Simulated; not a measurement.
**Si (4H polytype, cell built by hand): band edges, effective masses and transport**

Wanted: the gap, valleys, effective masses and constant-relaxation-time transport of Si (4H polytype, cell built by hand).

Program: an electronic-structure code. Level of theory: DFT r2SCAN, scalar-relativistic, plane waves, PAW; PAW set soft_1. Results are calculated unless marked as measured.

This is not the structure that Si takes at ambient pressure and room temperature (diamond type); it is a model or a phase of other conditions.

### 1. The structure

Symmetry: P6_3/mmc, No. 194, hexagonal system. The conventional cell has a = 3.840 Å, b = 3.840 Å, c = 12.541 Å, α = 90.00°, β = 90.00°, γ = 120.00°. Si has 4 Si at 2.35 Å nearest. Nearest to Si lie 4 Si at 2.35 Å.

### 2. A first look on a coarse mesh

A cheap first run: it tells metal from semiconductor and sets the mesh and the occupations of what follows.

Contents of input.yaml:

```yaml
crystal:
  lattice:
    - [3.84, 0.0, 0.0]
    - [-1.92, 3.325538, 0.0]
    - [0.0, 0.0, 12.541387]
  atoms:
    - { symbol: Si, position: [0.666667, 0.333333, 0.65625] }
    - { symbol: Si, position: [0.0, 0.0, 0.90625] }
    - { symbol: Si, position: [0.333333, 0.666667, 0.15625] }
    - { symbol: Si, position: [0.0, 0.0, 0.40625] }
    - { symbol: Si, position: [0.666667, 0.333333, 0.84375] }
    - { symbol: Si, position: [0.0, 0.0, 0.09375] }
    - { symbol: Si, position: [0.333333, 0.666667, 0.34375] }
    - { symbol: Si, position: [0.0, 0.0, 0.59375] }
kpoints:
  mp_grid: { grid: [6, 6, 2] }
hamiltonian:
  xc: r2scan
  pseudopotentials: { kind: paw, paw: { folder: soft_1 } }
scf:
  occupations: { method: gaussian, width: 0.1 }
output:
  forces: true
  stress: true
  eigenvalues: true
```

Launch:

```sh
$ dft run input.yaml --threads 4 --pin off --max-ram 10240MiB --backend cpu --events-out ev --progress --plain --runs-dir out
```

Numbers of over 12 decimals in the logs are rounded to 6 here.

Output:

```text
Warning: the atoms were moved onto the symmetric positions of the space group found under crystal.symmetry.tolerance 1.0e-5 (fractional; no operation is sought that the atoms, as they stand in a round, miss by more than twice it, and no atom is moved by as much as it), and the run uses the moved positions. Before a round's move an operation carried an atom to 3.84e-6 Å from where it should land, the largest such dist [...]
Engine: dft, x86_64-unknown-linux-gnu
Pseudopotentials: kind: paw
Pseudopotential: Si, paw, valence charge 4, recommended cutoff 500 eV (meta_gga), soft_1/Si.paw
Functional definition: r2SCAN
  parameter k0 = 0.174
  parameter k1 = 0.065
  parameter a1 = 4.9479
  exchange = r2scan_x(k0 = k0, k1 = k1, a1 = a1)
  correlation = r2scan_c
Crystal: 8 atoms, lattice volume = 160.154 Å³
Basis set: ecut = 500 eV, 3987 PW (Γ), exchange–correlation on 120×120×384 points (64 copies of the dense FFT grid, shifted against one another)
Bands: 24, of which v1, the nominal top of the filled ones, is band 16 counted from 1 (15 counted from 0)
Symmetry: 24 space group operations
Space group: P63/mmc (ITA 194), of the structure as read, at distance tolerance 5.4e-5 Å
k-points: 14 of 72
Non-local potential: Si, projectors of the file, l = 0: 2, l = 1: 2, l = 2: 1
PAW form: soft (Blöchl's): semilocal exchange-correlation on the pseudo side does not see the compensation charge
PAW frozen core: Si, regenerated for the run's functional (the file was generated under x = pbe(κ = 0.804, μ = 0.219515), c = pbe(β = 0.066725))
PAW one-centre angular grid: Si, 302 points (default); XC on 160 Gauss nodes
Initial density: superposition of atomic densities (chi_scale 0.1, normalization cell)
Initial wavefunctions: pseudopotential atomic-orbital guess
Functional: x = r2scan, c = r2scan; τ floored in thin density (d = 2e-4 eV/Å³)
SCF iter   1: F=—  HF=-5112.366402 eV  |F-HF|=—  |Δ(HF+E_count)|=         —  Δρ=4.62e-2  dr2=2.97e0  dr2_τ=5.41e-2  ethr=3.10e-3  ⟨swp⟩=8.6  Hψ=2226  notcnv=0
preconditioner: auto → Resta (q_TF=auto, 2.086 Å⁻¹)  ε∞=4.8  [insulator: Δε(μ)=0.901 eV  Ē_g=8.545 eV  σ=0.100 eV  W_gap=1.00  n_scr=26 (ndim 8)  ℏωp=16.6 eV  f_vac=0.000  D(μ)=0.00/eV (n_scr^D=0)  ε∞_Penn≈4.8]
SCF iter   2: F=—  HF=-5112.380186 eV  |F-HF|=—  |Δ(HF+E_count)|=   1.38e-2  Δρ=2.77e-2  dr2=1.10e0  dr2_τ=2.76e-3  ethr=3.10e-3  ⟨swp⟩=2.0  Hψ=519  notcnv=0  defer=41
SCF iter   3: F=—  HF=-5112.440225 eV  |F-HF|=—  |Δ(HF+E_count)|=   6.00e-2  Δρ=2.06e-3  dr2=1.01e-2  dr2_τ=6.45e-5  ethr=3.10e-3  ⟨swp⟩=3.2  Hψ=541  notcnv=0  defer=13
automatic band count: iteration 3 solves 22 bands in place of 24: the levels show a gap, and the empty bands left out lie too high to hold charge; the band table lists the bands solved (type scf.n_extra_bands for more)
SCF iter   4: F=—  HF=-5112.443275 eV  |F-HF|=—  |Δ(HF+E_count)|=   3.05e-3  Δρ=5.89e-4  dr2=4.20e-4  dr2_τ=1.03e-5  ethr=3.15e-5  ⟨swp⟩=2.4  Hψ=520  notcnv=0  defer=13
SCF iter   5: F=—  HF=-5112.443608 eV  |F-HF|=—  |Δ(HF+E_count)|=   3.33e-4  Δρ=7.14e-5  dr2=8.71e-6  dr2_τ=7.20e-8  ethr=1.31e-6  ⟨swp⟩=2.1  Hψ=523  notcnv=0  defer=13
SCF iter   6: F=—  HF=-5112.443561 eV  |F-HF|=—  |Δ(HF+E_count)|=   4.69e-5  Δρ=1.08e-5  dr2=3.08e-7  dr2_τ=1.98e-9  ethr=2.72e-8  ⟨swp⟩=2.6  Hψ=551  notcnv=0  defer=13
SCF iter   7: F=-5112.443561 eV  HF=-5112.443561 eV  |F-HF|=2.54e-9  |Δ(HF+E_count)|=   1.30e-7  Δρ=2.39e-6  dr2=1.56e-8  dr2_τ=2.02e-10  ethr=3.13e-10  ⟨swp⟩=11.7  Hψ=1667  notcnv=0
SCF 1 converged in 7 iterations: F = -5112.443561 eV  dr2 = 1.56e-8
  greatest PAW one-centre occupation: 0.628 electrons in one spin orbital (limit 2), on the Si atom at site 6 (counted from 0), in its partial waves of l = 0
SCF converged after 7 iterations
Free energy (F): -5112.443561 eV
Harris-Foulkes:  -5112.443561 eV  (|F-HF|=2.54e-9)
Internal energy: -5112.443561 eV  (E = F + TS)
E sigma→0 (E₀):  -5112.443561 eV
Fermi energy:    6.626006 eV
--- Per-component energies (eV) ---
  E_band       = 27.182672
  E_kinetic    = 326.259842
  E_local      = -193.303934  (includes V_loc(G=0)·N_el)
  E_nonlocal   = 177.186774
  E_hartree    = 60.283145
  E_xc         = -421.595229
  E_vxc        = -406.281222  (∫ρ·V_xc dr)
  E_paw        = -4147.184535  (= ΣΔE_a)
  E_vpaw       = -12.982111  (= ΣTr[D̂ρ^β])
  E_aug_tail   = 0.000114  (compensation charges beyond the density's cutoff)
  E_vtau       = 15.737036  (kinetic-family band-sum trace: ∫τ·v_τ [+ j·A + Jᵃ·Aᵃ] dr)
  E_ewald      = -913.478274
  E_core_change = -0.611465  (= ΣΔE_core)
  E_smearing   = -0.000000  (= −TS)
  E_closure    = 0.000000  (closes the sum)
  Σ components = -5112.443561   (vs F -5112.443561, Δ=0.00e0)
--- Forces (eV/Å), atoms counted from 1 ---
  atom   1  Si     0.00000000     0.00000000    -0.14302962
  atom   2  Si     0.00000000    -0.00000000     0.06737452
  atom   3  Si     0.00000000    -0.00000000    -0.14302962
  atom   4  Si     0.00000000     0.00000000     0.06737452
  atom   5  Si    -0.00000000     0.00000000     0.14302962
  atom   6  Si    -0.00000000     0.00000000    -0.06737452
  atom   7  Si     0.00000000    -0.00000000     0.14302962
  atom   8  Si     0.00000000    -0.00000000    -0.06737452
  max |Σ_I F_I| component: 5.55e-17 eV/Å
--- Stress (GPa, compression-positive) ---
        0.318673       0.000000       0.000000
        0.000000       0.318673       0.000000
        0.000000       0.000000       1.436970
  P = ⅓ Tr σ = 0.6914 GPa (6.914 kbar)
--- Band table (eV; the first three rows and the last of 14) ---
  k-point 0: bands = [... 12 lower, 5.4532, 6.1216, 6.2655, 6.2655, 7.8255, 8.2738, 8.7028, 8.7028, ... 2 higher]
  k-point 1: bands = [... 12 lower, 5.9343, 5.9343, 5.9343, 5.9343, 7.9782, 7.9782, 9.0515, 9.0515, ... 2 higher]
  k-point 2: bands = [... 12 lower, 4.7870, 4.8628, 5.6078, 5.8287, 8.0250, 8.5378, 8.8759, 9.4117, ... 2 higher]
  k-point 13: bands = [... 12 lower, 3.4373, 3.4373, 3.7601, 3.7601, 7.7705, 7.7705, 9.7489, 9.7489, ... 2 higher]
```

It took 8.1 s on 4 threads of Intel Xeon at 2.50GHz (Skylake/Cascade Lake), shared host; peak memory 0.8 GiB; 17 s of CPU time.

The column dr2 measures how far the density is from self-consistency, as an energy; F and HF (Harris–Foulkes) agree once it is small.

This step gave:

| Property | Result |
| --- | --- |
| free energy | -5112.4436 eV |
| pressure | 0.6914 GPa |
| energy per atom | -639.0554 eV |
| volume per atom | 20.02 Å³/atom |
| VBM k | 0, 0, 0 |
| CBM k | 0, -0.5, 0 |
| gap on the ground-state mesh | 0.7265 eV |
| direct gap on the ground-state mesh | 1.560 eV |

Force by atom:

```csv
atom,x (eV/Å),y (eV/Å),z (eV/Å),size
Si1,0.000,0.000,-0.143,0.143
Si2,0.000,0.000,0.067,0.067
Si3,0.000,0.000,-0.143,0.143
Si4,0.000,0.000,0.067,0.067
Si5,0.000,0.000,0.143,0.143
Si6,0.000,0.000,-0.067,0.067
Si7,0.000,0.000,0.143,0.143
Si8,0.000,0.000,-0.067,0.067
```

The cell starts near rest (0.7 GPa), and the mesh shows a gap of 0.73 eV.

[end of part 1 of 4]

[Launcher and loader lines and one remark on files are left out of these logs.]

[Logs are printed without paths, hosts, clocks, repeated set-up lines and the standing remarks that a program may print on its own settings, such as how far it seeks lower states.]

[Hosts, paths, dates, database ids (printed as entryN), source tags and the programs' standing remarks are cut or masked in the printed files.]
